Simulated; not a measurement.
# Stack of 1T-SiSe2 under 1T-TiSSe, upper layer turned by 180° in a perpendicular field

Aim: how the stack of 1T-SiSe2 under 1T-TiSSe, upper layer turned by 180° screens a field along its normal, and what the field does to its bands. A positive field points along +c.

Calculated with an electronic-structure code; plane-wave DFT, PBE-D3(BJ), built-in PAW, in the first sound run; inputs show where later runs differ.

Report form: the programs' logs are mostly left out.

### 1. The structure

The cell holds 6 atoms: 3 Se, 1 Si, 1 Ti and 1 S. Its edges and angles: a = 3.492 Å, b = 3.492 Å, c = 26.163 Å, α = 90.0°, β = 90.0°, γ = 120.0°. Regions: layer 1: 1T-SiSe2, 3 atoms (2 Se and 1 Si); layer 2: 1T-TiSSe, 3 atoms (1 Se, 1 Ti and 1 S). Vacuum lies along c.

As a file:

```cif
data_structure
_symmetry_space_group_name_H-M 'P 1'
_symmetry_Int_Tables_number 1
_cell_length_a 3.4925
_cell_length_b 3.4925
_cell_length_c 26.1629
_cell_angle_alpha 90.000
_cell_angle_beta 90.000
_cell_angle_gamma 120.000
_cell_volume 276.37
loop_
_atom_site_label
_atom_site_type_symbol
_atom_site_fract_x
_atom_site_fract_y
_atom_site_fract_z
_atom_site_occupancy
Se1 Se 0.66667 0.33333 0.34400 1
Si2 Si 0.00000 0.00000 0.37855 1
Se3 Se 0.33333 0.66667 0.41311 1
Se4 Se 0.66667 0.33333 0.53160 1
Ti5 Ti 0.33333 0.66667 0.59835 1
S6 S 0.00000 0.00000 0.65600 1
```

### 2. Relaxation

The starting cell is a guess, so the in-plane lattice and the atoms are relaxed first, with the slab cut off from its images along the normal. The program lengthens the vector along the normal by itself, so c and the volume that it reports differ from the typed ones.

The input, input.yaml:

```yaml
crystal:
  lattice:
    - [3.4925, 0.0, 0.0]
    - [-1.74625, 3.0245937227, 0.0]
    - [0.0, 0.0, 26.1628612283]
  atoms:
    - { symbol: Se, position: [0.6666666667, 0.3333333333, 0.3439990726] }
    - { symbol: Si, position: [0.0, 0.0, 0.3785528197] }
    - { symbol: Se, position: [0.3333333333, 0.6666666667, 0.4131065667] }
    - { symbol: Se, position: [0.6666666667, 0.3333333333, 0.5315951362] }
    - { symbol: Ti, position: [0.3333333333, 0.6666666667, 0.5983514835] }
    - { symbol: S, position: [0.0, 0.0, 0.6560009274] }
  periodic: [true, true, false]
kpoints:
  mp_grid: { grid: [12, 12, 1] }
hamiltonian:
  xc: pbe
  dispersion: d3bj
scf:
  occupations: { method: fermi_dirac, width: 0.05 }
  convergence: { dr2_threshold: 1.0e-09 }
relax:
  f_tol: 0.004
  max_steps: 90
  cell: {}
output:
  write_potential: true
  write_density: true
  volumetric_format: npy
```

Command:

```
> dft run input.yaml --threads 4 --pin off --max-ram 6144MiB --backend cpu --events-out ev --progress --plain --runs-dir out
```

It took 2.7 min on 4 threads of Arm Neoverse N1, shared host; peak memory 0.89 GiB.

The steps of the relaxation:

| step | energy less that of the first step (eV) | largest force component (eV/Å) | volume (Å³) |
| --- | --- | --- | --- |
| 1 | 0.0000 | 7.0630 | 423.86 |
| 2 | -2.4795 | 4.3510 | 428.29 |
| 3 | -3.7309 | 2.0038 | 425.06 |
| 4 | -4.0532 | 0.1478 | 415.19 |
| 5 | -4.0782 | 0.1879 | 417.08 |
| 6 | -4.0825 | 0.0345 | 414.63 |
| 7 | -4.0826 | 0.0035 | 414.43 |
| 8* | -4.0824 | 0.0035 | 414.43 |

Relaxation steps marked * repeat the geometry before them on a plane-wave basis chosen anew for their cell, so energy and pressure can jump there.

The run keeps the 6 symmetry operations that it works with, so distortions that break them were not tested.

```csv
cell as run,before,after,change
a (Å),3.492,3.453,-1.1 %
b (Å),3.492,3.453,-1.1 %
```

The atoms that moved most (Å, along periodic axes as changes of fractional coordinates times the final cell, across vacuum about the mean position):

```csv
atom,dx,dy,dz,length
Se1,0.000,0.000,-0.738,0.738
Se4,0.000,0.000,0.341,0.341
Se3,0.000,0.000,0.335,0.335
Ti5,0.000,0.000,0.214,0.214
Si2,0.000,0.000,-0.201,0.201
S6,0.000,0.000,0.049,0.049
```

The relaxed structure:

```xyz
6
Lattice="3.4534 0.0000 0.0000 -1.7267 2.9908 0.0000 0.0000 0.0000 40.1257" Properties=species:S:1:pos:R:3
Se    1.7267    0.9969    8.2617
Si    0.0000    0.0000    9.7034
Se    0.0000    1.9938   11.1429
Se    1.7267    0.9969   14.2495
Ti    0.0000    1.9938   15.8684
S     0.0000    0.0000   17.2118
```

This step gave:

```yaml
energy_at_zero_smearing: -20451.3620 eV
```

The lattice constant a goes from 3.492 to 3.453 Å.

### 3. Single point, field 0

A sawtooth potential applies the field, turning back in the middle of the vacuum. With the dipole correction the typed value is the field outside the slab. The induced dipole is small, so the SCF threshold is tight.

The cell differs from the one that the last finished run ended in (c 40.126 → 26.950 Å).

The input, input.yaml:

```yaml
crystal:
  lattice:
    - [3.4534302972, 0.0, 0.0]
    - [-1.7267151486, 2.9907583676, 0.0]
    - [0.0, 0.0, 26.9500854599]
  atoms:
    - { symbol: Se, position: [0.6666666667, 0.3333333333, 0.3339507035] }
    - { symbol: Si, position: [0.0, 0.0, 0.3874466354] }
    - { symbol: Se, position: [0.3333333333, 0.6666666667, 0.4408586204] }
    - { symbol: Se, position: [0.6666666667, 0.3333333333, 0.5561309824] }
    - { symbol: Ti, position: [0.3333333333, 0.6666666667, 0.6162044011] }
    - { symbol: S, position: [0.0, 0.0, 0.6660492965] }
kpoints:
  mp_grid: { grid: [18, 18, 1] }
  band_path:
    path: [[0, 0, 0], [0.5, 0, 0], [0.33333333, 0.33333333, 0], [0, 0, 0]]
    npoints: 16
hamiltonian:
  xc: pbe
  dispersion: d3bj
scf:
  occupations: { method: fermi_dirac, width: 0.05 }
  convergence: { dr2_threshold: 1.0e-10 }
efield:
  axis: 3
  dipole_correction: true
  ramp_position: 0.97
  ramp_width: 0.06
  amplitude: 0
output:
  dos: { projected: true, e_range: [-6, 5] }
  bader: true
  write_potential: true
  write_density: true
  volumetric_format: npy
  elf: true
```

Elapsed: 85 s, on 4 threads; peak memory 0.89 GiB; 4 min of CPU time.

This step gave:

```
work function, upper face      : 5.507 eV
work function, lower face      : 5.316 eV
dipole along the normal        : -0.01092 e·Å
step between the vacuum levels : 0.1913 eV
```

Running mean over a fixed 2.7 Å (it still follows the layers) of the planar mean; the ramp of the sawtooth is left out. Table of electron's electrostatic potential energy less the Fermi level by z:

```
z (Å)  electron's electrostatic potential energy less the Fermi level (eV)
  3.5                                                                 5.32
  4.0                                                                 5.32
  4.5                                                                 5.32
  5.0                                                                 5.31
  5.5                                                                 5.31
  6.0                                                                 5.27
  6.5                                                                 5.12
  7.0                                                                 4.42
  7.5                                                                 2.89
  8.0                                                                 1.09
  8.5                                                               -0.919
  9.0                                                                -3.36
  9.5                                                                -5.73
 10.0                                                                -6.60
 10.5                                                                -6.76
 11.0                                                                -6.50
 11.5                                                                -5.32
 12.0                                                                -2.79
 12.5                                                               -0.605
 13.0                                                                0.663
 13.5                                                                0.944
 14.0                                                                0.608
 14.5                                                               -0.724
 15.0                                                                -2.71
 15.5                                                                -4.93
 16.0                                                                -6.08
 16.5                                                                -6.72
 17.0                                                                -6.98
 17.5                                                                -6.08
 18.0                                                                -3.72
 18.5                                                                -1.19
 19.0                                                                 1.17
 19.5                                                                 3.42
 20.0                                                                 4.96
 20.5                                                                 5.40
 21.0                                                                 5.48
 21.5                                                                 5.50
 22.0                                                                 5.51
 22.5                                                                 5.51
 23.0                                                                 5.51
 23.5                                                                 5.51
```

The density of states has structure finer than the step of the table below, so its rows give means over 0.2 eV, whole bins alone (the curve runs from -6 to 1.99 eV). Peaks (eV: height): -4.24: 8.91, -2.88: 13.6, -2.72: 8.81, 1.36: 10.7, 1.44: 18.1, 1.55: 8.18, 1.75: 15.2.

The density of states by energy, zero at the Fermi level; means over each step:

energy (eV), density of states (states/eV a cell) and a bar:
```
     -5.8        1.3 ###
     -5.6        2.0 #####
     -5.4        1.3 ##
     -5.2        1.6 ####
     -5.0        2.2 ######
     -4.8        2.0 #####
     -4.6        3.3 ##########
     -4.4        4.6 ###############
     -4.2        5.5 ##################
     -4.0        4.0 #############
     -3.8        4.1 #############
     -3.6        3.6 ###########
     -3.4        4.2 #############
     -3.2        4.0 #############
     -3.0        5.5 ##################
     -2.8        8.3 #############################
     -2.6        4.4 ##############
     -2.4        3.3 ##########
     -2.2        4.8 ################
     -2.0        4.2 #############
     -1.8        4.6 ###############
     -1.6        5.5 ##################
     -1.4        5.4 ##################
     -1.2        5.4 ##################
     -1.0        5.0 ################
     -0.8        3.9 ############
     -0.6        2.3 ######
     -0.4        1.6 ####
     -0.2        0.7 
      0.0        0.6 
      0.2        1.4 ###
      0.4        2.2 ######
      0.6        4.3 ##############
      0.8        2.2 ######
      1.0        1.9 #####
      1.2        2.6 #######
      1.4        8.7 ##############################
      1.6        5.5 ##################
      1.8        6.3 #####################
```

Projected DOS per atom over height of the atomic layer and energy from the Fermi level. Layers: Se Si Se Se Ti S from below.

Ten even steps from '_' (0.00 states/eV) to '@' (5.06 states/eV), each cell a mean:
```
________++__
______..@@__
________::__
________==__
________::__
____________
____________
..__....____
::__--::____
::__::::__..
..__..::__..
..__..::__..
______..::--
..__..::::==
............
..__..____..
..____::..::
____..::..::
__________..
____________
__....______
____________
```
Columns: height of the atomic layer (Å) from 9 to 18.0 (not evenly spaced); rows upwards: energy from the Fermi level (eV) from -5.96 to 1.96.

Electronic bands along the path, in eV, zero at the Fermi level:

```csv
point,band 32,band 33,band 34,band 35,band 36,band 37,band 38,band 39
Γ,-0.51,-0.51,0.35,0.35,0.44,0.44,1.02,2.43
halfway,-1.64,-0.95,-0.95,-0.40,0.35,1.46,1.62,1.75
M,-2.10,-1.54,-1.19,-0.86,-0.01,0.32,1.43,1.79
halfway,-2.27,-2.22,-1.62,-1.38,0.66,1.44,1.54,1.69
K,-2.51,-2.47,-1.55,-1.51,1.13,1.40,1.41,1.82
halfway,-1.85,-1.69,-1.19,-0.88,0.72,1.26,1.77,2.51
Γ,-0.51,-0.51,0.35,0.35,0.44,0.44,1.02,2.43
```

ELF in the ca plane at fractional y = 0.000, with atoms of Si and S within 0.2 Å of it. It is the smooth field of the valence electrons, not physical close to the nuclei.

Values, 5 rows by 16 columns, each cell a mean:
```
0.49 0.38 0.42 0.10 0.02 0.13 0.17 0.39 0.64 0.80 0.58 0.08 0.00 0.00 0.00 0.00
0.62 0.47 0.64 0.48 0.12 0.59 0.54 0.14 0.58 0.59 0.20 0.01 0.00 0.00 0.00 0.00
0.57 0.28 0.65 0.63 0.19 0.74 0.64 0.10 0.18 0.15 0.02 0.00 0.00 0.00 0.00 0.00
0.63 0.52 0.60 0.37 0.09 0.47 0.45 0.21 0.72 0.74 0.32 0.03 0.00 0.00 0.00 0.00
0.41 0.33 0.36 0.06 0.01 0.06 0.10 0.43 0.51 0.76 0.63 0.09 0.00 0.00 0.00 0.00
```
Columns run along c (16.0 Å, from fractional 0.34 to 0.94 of the cell), rows up along a (3.5 Å). Atoms in or near the plane, at fractional coordinates: Si at (0.39, 0.00), S at (0.67, 0.00).

Electrostatic potential energy in the ca plane at fractional y = 0.000, with atoms of Si and S within 0.2 Å of it. With pseudopotentials it is smooth inside the atoms' cores, unlike the true potential.

Ten even steps from '0' (-31 eV) to '9' (6 eV), each cell a mean:
```
99999999999999999999973000178999999999999872
99999999999999999999886212588999999999998886
99999999999999999998888767788899999988888777
99999999999999999987678888876789999876777667
99999999999999999987668888876789999866776567
99999999999999999998778888877889999877887778
99999999999999999999887545788899999988888887
99999999999999999999985000378999999999999873
99999999999999999999972000168999999999999871
```
Columns run along c (16.0 Å, from fractional 0.06 to 0.66 of the cell; values clipped at the 3rd and 97th percentile), rows up along a (3.5 Å). Atoms in or near the plane, at fractional coordinates: Si at (0.39, 0.00).

Valence density in the ca plane at fractional y = 0.000, with atoms of Si and S within 0.2 Å of it. It is the smooth field of the valence electrons, not physical close to the nuclei.

Values in units of 1e-1 e/Å³, 5 rows by 16 columns, each cell a mean:
```
3.0 2.7 2.5 0.6 0.2 0.7 1.0 2.4 8.9 7.4 0.6 0.0 0.0 0.0 0.0 0.0
3.4 2.8 3.5 1.7 0.6 2.4 3.0 2.2 3.9 2.2 0.2 0.0 0.0 0.0 0.0 0.0
3.5 2.0 4.2 2.4 0.8 3.7 4.5 2.8 1.6 0.7 0.1 0.0 0.0 0.0 0.0 0.0
3.3 3.2 3.1 1.3 0.4 1.8 2.3 2.1 5.7 3.6 0.3 0.0 0.0 0.0 0.0 0.0
2.8 2.0 2.3 0.5 0.2 0.5 0.8 2.5 8.2 7.9 0.7 0.0 0.0 0.0 0.0 0.0
```
Columns run along c (16.0 Å, from fractional 0.34 to 0.94 of the cell), rows up along a (3.5 Å). Atoms in or near the plane, at fractional coordinates: Si at (0.39, 0.00), S at (0.67, 0.00).

The work function of the upper face is 5.51 eV.

### 4. Atoms held, field 0.1 V/Å

input.yaml, as its differences from that of step 3:

```diff
@@ -28,6 +28,4 @@
   ramp_width: 0.06
-  amplitude: 0
+  amplitude: 0.1
 output:
-  dos: { projected: true, e_range: [-6, 5] }
-  bader: true
   write_potential: true
@@ -35,2 +33 @@
   volumetric_format: npy
-  elf: true
```

It took 59 s on 4 threads; peak memory 0.85 GiB.

The dipole is 0.0493 e·Å, 0.0602 e·Å from its value without field.

### 5. Atoms held, field -0.1 V/Å

input.yaml, as its differences from that of step 4:

```diff
@@ -28,3 +28,3 @@
   ramp_width: 0.06
-  amplitude: 0.1
+  amplitude: -0.1
 output:
```

It took 54 s on 4 threads; peak memory 0.85 GiB.

The dipole is -0.0715 e·Å, -0.0606 e·Å from its value without field.

### 6. Single point, field 0.5 V/Å

input.yaml, as its differences from that of step 5:

```diff
@@ -28,3 +28,3 @@
   ramp_width: 0.06
-  amplitude: -0.1
+  amplitude: 0.5
 output:
```

It took 55 s on 4 threads; peak memory 0.85 GiB; 2.7 min of CPU time.

The dipole is 0.292 e·Å, 0.303 e·Å from its value without field.

### 7. Atoms held, field -0.3 V/Å

input.yaml, as its differences from that of step 6:

```diff
@@ -28,4 +28,6 @@
   ramp_width: 0.06
-  amplitude: 0.5
+  amplitude: -0.3
 output:
+  dos: { projected: true, e_range: [-6, 5] }
+  bader: true
   write_potential: true
@@ -33 +35,2 @@
   volumetric_format: npy
+  elf: true
```

The job ended after 65 s (4 threads; peak memory 0.87 GiB).

The dipole is -0.194 e·Å, -0.183 e·Å from its value without field.

### 8. Response, atoms held

This step: plane-wave DFT, PBE-D3(BJ), built-in PAW; response to a field along the normal, atoms held.

The dipoles give the slope, and the difference of two potentials shows where the field is screened.

Numbers from this step:

```
equivalent conductor thickness p/(ε₀AE) : 10.58 Å
distance between the outer atoms        : 8.950 Å
```

Dipole of the cell against applied field:

| applied field (V/Å) | dipole of the cell (e·Å) |
| --- | --- |
| -0.300 | -0.194 |
| -0.100 | -0.0715 |
| 0.000 | -0.0109 |
| 0.100 | 0.0493 |
| 0.500 | 0.292 |

Local field over the applied field, running mean. From the potentials at -0.1 and 0.1 V/Å; running mean over 2.5 Å. Table of local field over applied field by z:

z (Å), local field over applied field and a bar:
```
      4.5      0.999 ##############################
      5.0      0.995 ##############################
      5.5      0.986 ##############################
      6.0      0.962 #############################
      6.5      0.902 ###########################
      7.0      0.788 ########################
      7.5      0.629 ###################
      8.0      0.451 #############
      8.5      0.273 ########
      9.0      0.140 ####
      9.5      0.076 ##
     10.0      0.046 #
     10.5      0.034 
     11.0      0.042 #
     11.5      0.051 #
     12.0      0.067 #
     12.5      0.105 ###
     13.0      0.139 ####
     13.5      0.147 ####
     14.0      0.135 ###
     14.5      0.100 ##
     15.0      0.058 #
     15.5      0.034 
     16.0      0.024 
     16.5      0.024 
     17.0      0.041 #
     17.5      0.085 ##
     18.0      0.185 #####
     18.5      0.341 ##########
     19.0      0.521 ###############
     19.5      0.699 #####################
     20.0      0.849 #########################
     20.5      0.940 ############################
     21.0      0.979 #############################
     21.5      0.993 ##############################
     22.0      0.998 ##############################
     22.5      0.999 ##############################
```

The induced electron density oscillates, so the rows of the table below give means over windows of 2.95 Å about each position, cut where the curve ends. Its maxima inside the range that stand out by 2 % of the span (Å: e/Å³ per V/Å): 8.0: 0.00348, 10.9: 0.00118, 14.2: 0.00130, 17.0: 4.9e-4, 18.0: -6.0e-4. Its minima: 10.1: -0.00139, 12.8: -0.00125, 16.1: -5.6e-4, 17.7: -7.6e-4, 18.8: -0.00385.

Electrons, planar mean, per unit field. Table of induced electron density by z; means over each step:

```csv
z (Å),induced electron density (e/Å³ per V/Å)
5.55,2.3e-4
8.50,0.00159
11.45,-2.6e-4
14.40,3.0e-4
17.35,-7.9e-4
20.30,-0.00107
```

By hand: between -0.1 and 0.1 V/Å the dipole changes by 0.1208 e·Å, a slope of 0.6040 e·Å²/V. A perfect conductor of thickness t has p = ε₀AEt, so t = 180.95 × 0.6040 / 10.328 = 10.58 Å (e/ε₀ = 180.95 V·Å, A in Å²).

The induced dipole is that of a conductor 10.58 Å thick.

### 9. Relaxing in the field, field 0.1 V/Å

This step: plane-wave DFT, PBE-D3(BJ), built-in PAW.

Now the atoms may follow the field. A weak field makes forces of meV/Å to tens of meV/Å, so the force tolerance is set well below the usual one.

input.yaml, the sections that differ from step 7:

```yaml
kpoints:
  mp_grid: { grid: [12, 12, 1] }
efield:
  axis: 3
  dipole_correction: true
  ramp_position: 0.97
  ramp_width: 0.06
  amplitude: 0.1
relax:
  f_tol: 0.001
  max_steps: 60
output:
  write_potential: true
  write_density: true
  volumetric_format: npy
# crystal, hamiltonian, scf: as in step 7
```

Elapsed: 56 s, on 4 threads; peak memory 0.67 GiB.

Hardly anything moved in the relaxation; the energy changed by under 0.2 meV an atom.

Numbers from this step:

```
energy at zero smearing : -20451.3659 eV
dipole along the normal : 0.04943 e·Å
```

The relaxation took 5 steps and lowered the energy by 2.6e-5 eV; the largest force on the free atoms ends at 5.5e-4 eV/Å.

The dipole is 0.0494 e·Å, 0.0604 e·Å from its value without field.

### 10. Field on, atoms free, field -0.1 V/Å

The opposite sign, again from the field-free geometry; the difference of the two cancels what relaxes without a field.

input.yaml, as its differences from that of step 9:

```diff
@@ -25,3 +25,3 @@
   ramp_width: 0.06
-  amplitude: 0.1
+  amplitude: -0.1
 relax:
```

Run time: 50 s. Hardware: 4 threads; peak memory 0.66 GiB.

No atom moved by 0.005 Å in the relaxation.

This step gave:

| Quantity | Value |
| --- | --- |
| energy at zero smearing | -20451.3678 eV |
| dipole along the normal | -0.07314 e·Å |

The relaxation took 4 steps and lowered the energy by 2.7e-5 eV; the largest force on the free atoms ends at 1.8e-4 eV/Å.

The dipole is -0.0731 e·Å, -0.0622 e·Å from its value without field.

[end of part 1 of 2]

[Logs are printed without paths, hosts, clocks, repeated set-up lines and the standing remarks that a program may print on its own settings, such as how far it seeks lower states.]

[Hosts, paths, dates, database ids (printed as entryN), source tags and the programs' standing remarks are cut or masked in the printed files.]

[Maps of the electrostatic potential energy from the program leave out the sawtooth potential of an applied field or a dipole correction, so their vacuum need not be flat; planar profiles and work functions include it.]

[The density of states shown here was stored with 400 of the rows of the run's finer table, so its peaks can read low, often by over a quarter, or be missed, and its means over a window can be off by a tenth or more.]
